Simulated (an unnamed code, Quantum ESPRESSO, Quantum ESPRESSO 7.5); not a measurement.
# Mg(0001), 4 layers, one monolayer of Cl on fcc sites: vacuum level and surface dipole

How much energy does it take to lift an electron out of Mg(0001), 4 layers, one monolayer of Cl on fcc sites, and how far do the settings matter?

Method: plane-wave DFT, PBE, GBRV ultrasoft pseudopotentials (geometry and cross-check by the unnamed code with PAW datasets; geometry under PBE), in Quantum ESPRESSO 7.5.

### Step 1. The structure

The cell holds 5 atoms: 4 Mg and 1 Cl. Its edges and angles: a = 3.210 Å, b = 3.210 Å, c = 26.820 Å, α = 90.0°, β = 90.0°, γ = 60.0°. It derives from Mg. Vacuum lies along c.

This run has no spin polarisation although its electron count is odd. A spin-polarised state was not tried and may lie lower.

### Step 2. Relaxation with the unnamed code

The geometry comes first, from a plane-wave PAW code, so that the later runs on this slab share one structure.

Input file input.yaml:

```yaml
crystal:
  lattice:
    - [3.21, 0.0, 0.0]
    - [1.605, 2.7799415461, 0.0]
    - [0.0, 0.0, 26.81956]
  atoms:
    - { symbol: Mg, position: [0.6666666667, 0.6666666667, 0.3094756215] }
    - { symbol: Mg, position: [0.0, 0.0, 0.4066628983] }
    - { symbol: Mg, position: [0.6666666667, 0.6666666667, 0.503850175] }
    - { symbol: Mg, position: [0.0, 0.0, 0.6010374518] }
    - { symbol: Cl, position: [0.3333333333, 0.3333333333, 0.6596397179] }
kpoints:
  mp_grid: { grid: [12, 12, 1] }
hamiltonian:
  xc: pbe
scf:
  occupations: { method: fermi_dirac, width: 0.1 }
  convergence: { dr2_threshold: 1.0e-08 }
efield:
  axis: 3
  dipole_correction: true
  ramp_position: 0.97
  ramp_width: 0.04
relax:
  f_tol: 0.01
  constraints: [{ sites: [0, 1] }]
output:
  write_potential: true
  write_density: true
  volumetric_format: npy
```

On the command line:

```console
> dft run input.yaml --threads 4 --pin off --max-ram 8192MiB --backend cpu --events-out ev --progress --plain --runs-dir out
```

Numbers of over 12 decimals in the logs are rounded to 6 here.

What it wrote:

```text
Engine: dft, x86_64-unknown-linux-gnu
Pseudopotentials: kind: paw
Pseudopotential: Mg, paw, valence charge 10, recommended cutoff 420 eV (normal), Mg.paw
Pseudopotential: Cl, paw, valence charge 7, recommended cutoff 420 eV (normal), Cl.paw
Functional definition: PBE
  parameter kappa = 0.804
  parameter beta = 0.066725
  exchange = pbe_x(kappa = kappa, mu = beta*pi^2/3)
  correlation = pbe_c(beta = beta)
Crystal: 5 atoms, lattice volume = 239.327 Å³
Basis set: ecut = 420 eV, 4745 PW (Γ), exchange–correlation on 48×48×360 points (8 copies of the dense FFT grid, shifted against one another)
Bands: 29, of which v1, the nominal top of the filled ones, is band 24 counted from 1 (23 counted from 0)
Symmetry: 6 space group operations
Space group: P3m1 (ITA 156), of the structure as read, at distance tolerance 6.2e-5 Å
k-points: 19 of 144 (time reversal used)
Non-local potential: Mg, projectors of the file, l = 0: 3, l = 1: 2, l = 2: 1
Non-local potential: Cl, projectors of the file, l = 0: 2, l = 1: 2, l = 2: 2
PAW form: soft (Blöchl's): semilocal exchange-correlation on the pseudo side does not see the compensation charge
PAW one-centre angular grid: Mg, 110 points (default); XC on 64 Gauss nodes
PAW one-centre angular grid: Cl, 110 points (default); XC on 64 Gauss nodes
Initial density: superposition of atomic densities (neutral atoms: chi_scale 0, normalization atom), corrected by the library's trained network
Initial wavefunctions: pseudopotential atomic-orbital guess
Functional: x = pbe(κ = 0.804, μ = 0.219515), c = pbe(β = 0.066725)
SCF iter   1: F=—  HF=-8776.532735 eV  |F-HF|=—  |Δ(HF+E_count)|=         —  Δρ=2.10e-3  dr2=4.72e-1  ethr=1.77e-3  p=-0.087 e·Å  D=-6.55e-2 V/Å  ΔV_dip=1.76 eV  dr2_dipole=2.62e-1  V_vac-E_F(+/−)=5.47/3.71 eV  ⟨swp⟩=10.3  Hψ=3094  notcnv=0
efield: sawtooth ramp at fractional position 0.9700 (set: `efield.ramp_position`, or a place that a band, a saddle search or an elastic batch's reference lends), width 0.0400; the density the first Hamiltonian is built on has a dipole p = -0.087 e·Å; the dipole correction subtracts the counter field D = -6.55e-2 V/Å, which shifts the + side's vacuum level by +1.76 eV against the − side's; the planar-averaged density in the ramp window peaks in size at 1.7e-5 e/Å³
preconditioner: auto → LDOS  [insulator: Δε(μ)=0.304 eV  Ē_g=6.141 eV  σ=0.100 eV  W_gap=0.60  n_scr=16 (ndim 8)  ℏωp=8.7 eV  f_vac=0.511  D(μ)=1.51/eV (n_scr^D=8)  ε∞_Penn≈3.0  β→1.0]
SCF iter   2: F=—  HF=-8776.512213 eV  |F-HF|=—  |Δ(HF+E_count)|=   2.05e-2  Δρ=1.26e-3  dr2=2.90e-2  ethr=1.00e-3  p=-0.041 e·Å  D=-3.09e-2 V/Å  ΔV_dip=0.83 eV  dr2_dipole=1.75e-2  V_vac-E_F(+/−)=4.66/3.83 eV  ⟨swp⟩=1.9  Hψ=741  notcnv=0
SCF iter   3: F=—  HF=-8776.509838 eV  |F-HF|=—  |Δ(HF+E_count)|=   2.37e-3  Δρ=8.24e-4  dr2=5.46e-3  ethr=6.17e-5  p=-0.059 e·Å  D=-4.43e-2 V/Å  ΔV_dip=1.19 eV  dr2_dipole=1.39e-5  V_vac-E_F(+/−)=4.96/3.78 eV  ⟨swp⟩=2.2  Hψ=714  notcnv=0
SCF iter   4: F=—  HF=-8776.508619 eV  |F-HF|=—  |Δ(HF+E_count)|=   1.22e-3  Δρ=1.60e-4  dr2=1.24e-4  ethr=1.16e-5  p=-0.054 e·Å  D=-4.05e-2 V/Å  ΔV_dip=1.09 eV  dr2_dipole=2.02e-5  V_vac-E_F(+/−)=4.86/3.77 eV  ⟨swp⟩=2.1  Hψ=688  notcnv=0
SCF iter   5: F=—  HF=-8776.508601 eV  |F-HF|=—  |Δ(HF+E_count)|=   1.81e-5  Δρ=4.35e-5  dr2=6.43e-6  ethr=2.64e-7  p=-0.055 e·Å  D=-4.14e-2 V/Å  ΔV_dip=1.11 eV  dr2_dipole=1.94e-7  V_vac-E_F(+/−)=4.86/3.75 eV  ⟨swp⟩=2.9  Hψ=748  notcnv=0
SCF iter   6: F=—  HF=-8776.508580 eV  |F-HF|=—  |Δ(HF+E_count)|=   2.09e-5  Δρ=1.02e-5  dr2=3.02e-7  ethr=1.37e-8  p=-0.055 e·Å  D=-4.14e-2 V/Å  ΔV_dip=1.11 eV  dr2_dipole=3.94e-13  V_vac-E_F(+/−)=4.86/3.75 eV  ⟨swp⟩=2.2  Hψ=708  notcnv=0
SCF iter   7: F=—  HF=-8776.508580 eV  |F-HF|=—  |Δ(HF+E_count)|=   2.18e-7  Δρ=2.65e-6  dr2=2.25e-8  ethr=6.42e-10  p=-0.055 e·Å  D=-4.15e-2 V/Å  ΔV_dip=1.11 eV  dr2_dipole=5.56e-10  V_vac-E_F(+/−)=4.86/3.75 eV  ⟨swp⟩=2.2  Hψ=709  notcnv=0
SCF iter   8: F=-8776.508580 eV  HF=-8776.508580 eV  |F-HF|=5.63e-9  |Δ(HF+E_count)|=   2.34e-8  Δρ=5.47e-7  dr2=1.00e-9  ethr=2.13e-11  p=-0.055 e·Å  D=-4.15e-2 V/Å  ΔV_dip=1.11 eV  dr2_dipole=3.85e-13  V_vac-E_F(+/−)=4.86/3.75 eV  ⟨swp⟩=9.2  Hψ=3223  notcnv=0
SCF 1 converged in 8 iterations: F = -8776.508580 eV  dr2 = 1.00e-9
  greatest PAW one-centre occupation: 1.000 electrons in one spin orbital (limit 2), on the Mg atom at site 2 (counted from 0), in its partial waves of l = 0
relax step   1: F+E_penalty+E_count = -8776.50858011 eV  Δ(F+E_penalty+E_count) = +0.000e0 eV  max|allowed force component| = 7.275e-2 eV/Å  Δτ_max = 0.0000 Å  (8 SCF iters, accepted)
Initial density: handed on by an earlier stage of this run
Initial wavefunctions: those handed on with the density
iter 1 solved again at ethr=4.35e-5 eV; its pass at ethr=3.10e-3 eV (dr2=2.04e-2 eV) is discarded
SCF iter   1: F=—  HF=-8776.513776 eV  |F-HF|=—  |Δ(HF+E_count)|=         —  Δρ=1.90e-3  dr2=2.34e-2  ethr=4.35e-5  p=-0.055 e·Å  D=-4.15e-2 V/Å  ΔV_dip=1.11 eV  dr2_dipole=2.81e-3  V_vac-E_F(+/−)=4.88/3.77 eV  ⟨swp⟩=1.8  Hψ=2262  notcnv=0
efield: sawtooth ramp at fractional position 0.9700 (set: `efield.ramp_position`, or a place that a band, a saddle search or an elastic batch's reference lends), width 0.0400; the density the first Hamiltonian is built on has a dipole p = -0.055 e·Å; the dipole correction subtracts the counter field D = -4.15e-2 V/Å, which shifts the + side's vacuum level by +1.11 eV against the − side's; the planar-averaged density in the ramp window peaks in size at 2.7e-7 e/Å³
preconditioner: auto → LDOS  [insulator: Δε(μ)=0.312 eV  Ē_g=6.327 eV  σ=0.100 eV  W_gap=0.57  n_scr=16 (ndim 8)  ℏωp=8.7 eV  f_vac=0.516  D(μ)=1.48/eV (n_scr^D=8)  ε∞_Penn≈2.9  β→1.0]
SCF iter   2: F=—  HF=-8776.516670 eV  |F-HF|=—  |Δ(HF+E_count)|=   2.89e-3  Δρ=1.63e-3  dr2=2.78e-2  ethr=4.35e-5  p=-0.050 e·Å  D=-3.76e-2 V/Å  ΔV_dip=1.01 eV  dr2_dipole=5.18e-4  V_vac-E_F(+/−)=4.75/3.75 eV  ⟨swp⟩=2.0  Hψ=735  notcnv=0
SCF iter   3: F=—  HF=-8776.511699 eV  |F-HF|=—  |Δ(HF+E_count)|=   4.97e-3  Δρ=3.82e-4  dr2=8.35e-4  ethr=4.35e-5  p=-0.058 e·Å  D=-4.42e-2 V/Å  ΔV_dip=1.19 eV  dr2_dipole=1.94e-4  V_vac-E_F(+/−)=4.94/3.76 eV  ⟨swp⟩=2.0  Hψ=698  notcnv=0
SCF iter   4: F=—  HF=-8776.511547 eV  |F-HF|=—  |Δ(HF+E_count)|=   1.52e-4  Δρ=1.28e-4  dr2=1.03e-4  ethr=1.78e-6  p=-0.056 e·Å  D=-4.25e-2 V/Å  ΔV_dip=1.14 eV  dr2_dipole=1.47e-5  V_vac-E_F(+/−)=4.90/3.76 eV  ⟨swp⟩=2.0  Hψ=703  notcnv=0
SCF iter   5: F=—  HF=-8776.511545 eV  |F-HF|=—  |Δ(HF+E_count)|=   2.06e-6  Δρ=3.64e-5  dr2=6.08e-6  ethr=2.18e-7  p=-0.056 e·Å  D=-4.25e-2 V/Å  ΔV_dip=1.14 eV  dr2_dipole=8.58e-7  V_vac-E_F(+/−)=4.90/3.76 eV  ⟨swp⟩=2.0  Hψ=671  notcnv=0
SCF iter   6: F=—  HF=-8776.511492 eV  |F-HF|=—  |Δ(HF+E_count)|=   5.36e-5  Δρ=6.33e-6  dr2=1.15e-7  ethr=1.29e-8  p=-0.056 e·Å  D=-4.25e-2 V/Å  ΔV_dip=1.14 eV  dr2_dipole=2.81e-9  V_vac-E_F(+/−)=4.90/3.76 eV  ⟨swp⟩=2.0  Hψ=694  notcnv=0
SCF iter   7: F=—  HF=-8776.511492 eV  |F-HF|=—  |Δ(HF+E_count)|=   1.61e-7  Δρ=1.98e-6  dr2=1.28e-8  ethr=2.13e-11  p=-0.056 e·Å  D=-4.25e-2 V/Å  ΔV_dip=1.14 eV  dr2_dipole=3.68e-10  V_vac-E_F(+/−)=4.90/3.76 eV  ⟨swp⟩=10.2  Hψ=3482  notcnv=0
SCF iter   8: F=-8776.511492 eV  HF=-8776.511492 eV  |F-HF|=1.77e-9  |Δ(HF+E_count)|=   5.62e-9  Δρ=4.31e-7  dr2=7.18e-10  ethr=2.13e-11  p=-0.056 e·Å  D=-4.25e-2 V/Å  ΔV_dip=1.14 eV  dr2_dipole=2.17e-11  V_vac-E_F(+/−)=4.90/3.76 eV  ⟨swp⟩=9.0  Hψ=2945  notcnv=0
SCF 2 converged in 8 iterations: F = -8776.511492 eV  dr2 = 7.18e-10
relax step   2: F+E_penalty+E_count = -8776.51149171 eV  Δ(F+E_penalty+E_count) = -2.912e-3 eV  max|allowed force component| = 4.574e-2 eV/Å  Δτ_max = 0.0840 Å  (8 SCF iters, accepted)
SCF iter   1: F=—  HF=-8776.511901 eV  |F-HF|=—  |Δ(HF+E_count)|=         —  Δρ=1.77e-4  dr2=9.48e-4  ethr=6.00e-6  p=-0.056 e·Å  D=-4.25e-2 V/Å  ΔV_dip=1.14 eV  dr2_dipole=3.06e-4  V_vac-E_F(+/−)=4.90/3.76 eV  ⟨swp⟩=3.1  Hψ=1151  notcnv=0
efield: sawtooth ramp at fractional position 0.9700 (set: `efield.ramp_position`, or a place that a band, a saddle search or an elastic batch's reference lends), width 0.0400; the density the first Hamiltonian is built on has a dipole p = -0.056 e·Å; the dipole correction subtracts the counter field D = -4.25e-2 V/Å, which shifts the + side's vacuum level by +1.14 eV against the − side's; the planar-averaged density in the ramp window peaks in size at 4.2e-7 e/Å³
preconditioner: auto → LDOS  [insulator: Δε(μ)=0.321 eV  Ē_g=6.328 eV  σ=0.100 eV  W_gap=0.59  n_scr=16 (ndim 8)  ℏωp=8.7 eV  f_vac=0.515  D(μ)=1.48/eV (n_scr^D=8)  ε∞_Penn≈2.9  β→1.0]
SCF iter   2: F=—  HF=-8776.511878 eV  |F-HF|=—  |Δ(HF+E_count)|=   2.31e-5  Δρ=1.29e-4  dr2=3.51e-4  ethr=2.02e-6  p=-0.056 e·Å  D=-4.21e-2 V/Å  ΔV_dip=1.13 eV  dr2_dipole=5.41e-5  V_vac-E_F(+/−)=4.89/3.76 eV  ⟨swp⟩=2.0  Hψ=756  notcnv=0
SCF iter   3: F=—  HF=-8776.511851 eV  |F-HF|=—  |Δ(HF+E_count)|=   2.74e-5  Δρ=5.22e-5  dr2=1.76e-5  ethr=7.47e-7  p=-0.055 e·Å  D=-4.16e-2 V/Å  ΔV_dip=1.12 eV  dr2_dipole=3.60e-6  V_vac-E_F(+/−)=4.88/3.76 eV  ⟨swp⟩=2.0  Hψ=650  notcnv=0
SCF iter   4: F=—  HF=-8776.511827 eV  |F-HF|=—  |Δ(HF+E_count)|=   2.34e-5  Δρ=1.48e-5  dr2=1.81e-6  ethr=3.75e-8  p=-0.055 e·Å  D=-4.19e-2 V/Å  ΔV_dip=1.12 eV  dr2_dipole=3.41e-7  V_vac-E_F(+/−)=4.88/3.76 eV  ⟨swp⟩=2.2  Hψ=714  notcnv=0
SCF iter   5: F=—  HF=-8776.511793 eV  |F-HF|=—  |Δ(HF+E_count)|=   3.47e-5  Δρ=4.15e-6  dr2=5.34e-8  ethr=3.84e-9  p=-0.055 e·Å  D=-4.19e-2 V/Å  ΔV_dip=1.12 eV  dr2_dipole=1.67e-10  V_vac-E_F(+/−)=4.88/3.76 eV  ⟨swp⟩=2.0  Hψ=665  notcnv=0
SCF iter   6: F=-8776.511793 eV  HF=-8776.511793 eV  |F-HF|=5.66e-9  |Δ(HF+E_count)|=   6.17e-9  Δρ=8.58e-7  dr2=4.91e-9  ethr=2.13e-11  p=-0.055 e·Å  D=-4.19e-2 V/Å  ΔV_dip=1.12 eV  dr2_dipole=9.24e-10  V_vac-E_F(+/−)=4.88/3.76 eV  ⟨swp⟩=9.8  Hψ=3358  notcnv=0
SCF 3 converged in 6 iterations: F = -8776.511793 eV  dr2 = 4.91e-9
relax step   3: F+E_penalty+E_count = -8776.51179261 eV  Δ(F+E_penalty+E_count) = -3.009e-4 eV  max|allowed force component| = 5.389e-3 eV/Å  Δτ_max = 0.0086 Å  (6 SCF iters, accepted)
NSCF: frozen V_eff on 19 k-points
the band table was solved once a step of the walk had ended and its energy, with any forces and stress, was formed, with the checks that follow a solve (2984 applications of the Hamiltonian). They found nothing against the state; the energy, forces and stress were not computed again (output.eigenvalues in the input reference)
WARN: The input density's exchange-correlation potential varies sharply where the density is thin. Do not read a vacuum level from v_tot or v_xc, or from such a field of the output density. On a cell that repeats whose density bears no net charge and no dipole along the vacuum's axis use v_es (v_loc + v_h of the components); under efield.dipole_correction with no amplitude use v_es + v_field, which holds any external [...]
SCF converged after 6 iterations
Free energy (F): -8776.511793 eV
Harris-Foulkes:  -8776.511793 eV  (|F-HF|=5.66e-9)
Internal energy: -8776.461201 eV  (E = F + TS)
E sigma→0 (E₀):  -8776.486497 eV
Entropy (-TS):   -0.050591 eV (-10.118 meV/atom)
Fermi energy:    0.354206 eV
Dipole field:    D = -0.041863 V/Å  (p = -0.055368 e·Å, saw-weighted, corrected)
Work function:   Φ+ = 4.8834 eV   Φ− = 3.7606 eV
Levels:          The Fermi level and band energies are counted from a zero that moves with the ramp; work functions are not
--- Per-component energies (eV) ---
  E_band       = -1696.546075
  E_kinetic    = 463.555739
  E_local      = -39461.487769  (includes V_loc(G=0)·N_el)
  E_nonlocal   = 411.326375
  E_hartree    = 18635.212087
  E_xc         = -221.841192
  E_vxc        = -270.061842  (∫ρ·V_xc dr)
  E_paw        = -1829.448748  (= ΣΔE_a)
  E_vpaw       = -110.019834  (= ΣTr[D̂ρ^β])
  E_aug_tail   = 0.000077  (compensation charges beyond the density's cutoff)
  E_efield     = 0.001159  (sawtooth field / dipole correction)
  E_vefield    = -0.287295  (∫n·V_field dr)
  E_ewald      = 13226.221069
  E_smearing   = -0.050591  (= −TS)
  E_closure    = 0.000000  (closes the sum)
  Σ components = -8776.511793   (vs F -8776.511793, Δ=0.00e0)
--- Forces (eV/Å), atoms counted from 1 ---
  atom   1  Mg    -0.00000000    -0.00000000    -0.01576097
  atom   2  Mg    -0.00000000     0.00000000     0.02009540
  atom   3  Mg     0.00000000    -0.00000000    -0.00476454
  atom   4  Mg     0.00000000     0.00000000     0.00538899
  atom   5  Cl     0.00000000    -0.00000000    -0.00496635
  max |Σ_I F_I| component: 7.47e-6 eV/Å
--- Band table (eV; the first three rows and the last of 19) ---
  k-point 0: bands = [... 20 lower, -3.2213, -2.1097, -2.1097, -1.2537, 1.1961, 3.2318, 4.2619, 4.9623, ... 1 higher]
  k-point 1: bands = [... 20 lower, -3.1103, -2.4815, -2.1825, -1.1262, 1.3234, 3.3668, 4.4054, 5.0829, ... 1 higher]
  k-point 2: bands = [... 20 lower, -3.3984, -2.7264, -2.3721, -0.7637, 1.6806, 3.7411, 4.8060, 5.3938, ... 1 higher]
  k-point 18: bands = [... 20 lower, 0.0544, 0.0772, 0.1248, 0.7757, 1.0051, 1.0589, 2.5634, 2.6558, ... 1 higher]
--- Relaxed structure (3 steps of the walk, 3 accepted, 0 SCFs on fresh bases) ---
  F+E_penalty+E_count = -8776.51179261 eV   max|allowed force component| = 5.389e-3 eV/Å
  atoms:
    - { symbol: Mg, position: [0.666667, 0.666667, 0.3094756215] }
    - { symbol: Mg, position: [-1.850371707762447e-17, -1.8503717077624468e-17, 0.406663] }
    - { symbol: Mg, position: [0.666667, 0.666667, 0.503013] }
    - { symbol: Mg, position: [-2.1434928502506484e-17, -1.8503717077624465e-17, 0.598301] }
    - { symbol: Cl, position: [0.333333, 0.333333, 0.656789] }
```

Run time: 8.3 s. Hardware: 4 threads of Intel Xeon Platinum 8375C at 2.90GHz (Ice Lake), shared host; peak memory 0.59 GiB.

Relaxation path:

```tsv
step	energy less that of the first step (eV)	largest force component (eV/Å)
1	0.0000	0.0727
2	-0.0029	0.0457
3	-0.0032	0.0054
```

Forces are held to the 6 operations that the run works with; a distortion that breaks them can't arise in this run.

The atoms that moved most (Å):

```tsv
atom	dx	dy	dz	length
Cl5	0.000	0.000	-0.076	0.076
Mg4	0.000	0.000	-0.073	0.073
Mg3	0.000	0.000	-0.022	0.022
```

 Held were the atoms numbered 1 and 2; the forces quoted are those on the free ones.

Read from the output:

* free energy: -8776.5118 eV
* energy at zero smearing: -8776.4865 eV
* smearing term TS: 0.05059 eV
* Fermi energy: 0.3542 eV
* symmetry operations: 6
* work function of the upper face: 4.883 eV
* work function of the lower face: 3.761 eV
* dipole along the normal: -0.05537 e·Å

(Continued in part 2 of 5.)

[Logs are printed without paths, hosts, clocks, repeated set-up lines and the standing remarks that a program may print on its own settings, such as how far it seeks lower states.]

[Hosts, paths, dates, database ids (printed as entryN), source tags and the programs' standing remarks are cut or masked in the printed files.]

[Maps of the electrostatic potential energy from the unnamed code leave out the sawtooth potential of an applied field or a dipole correction, so their vacuum need not be flat; planar profiles and work functions include it.]
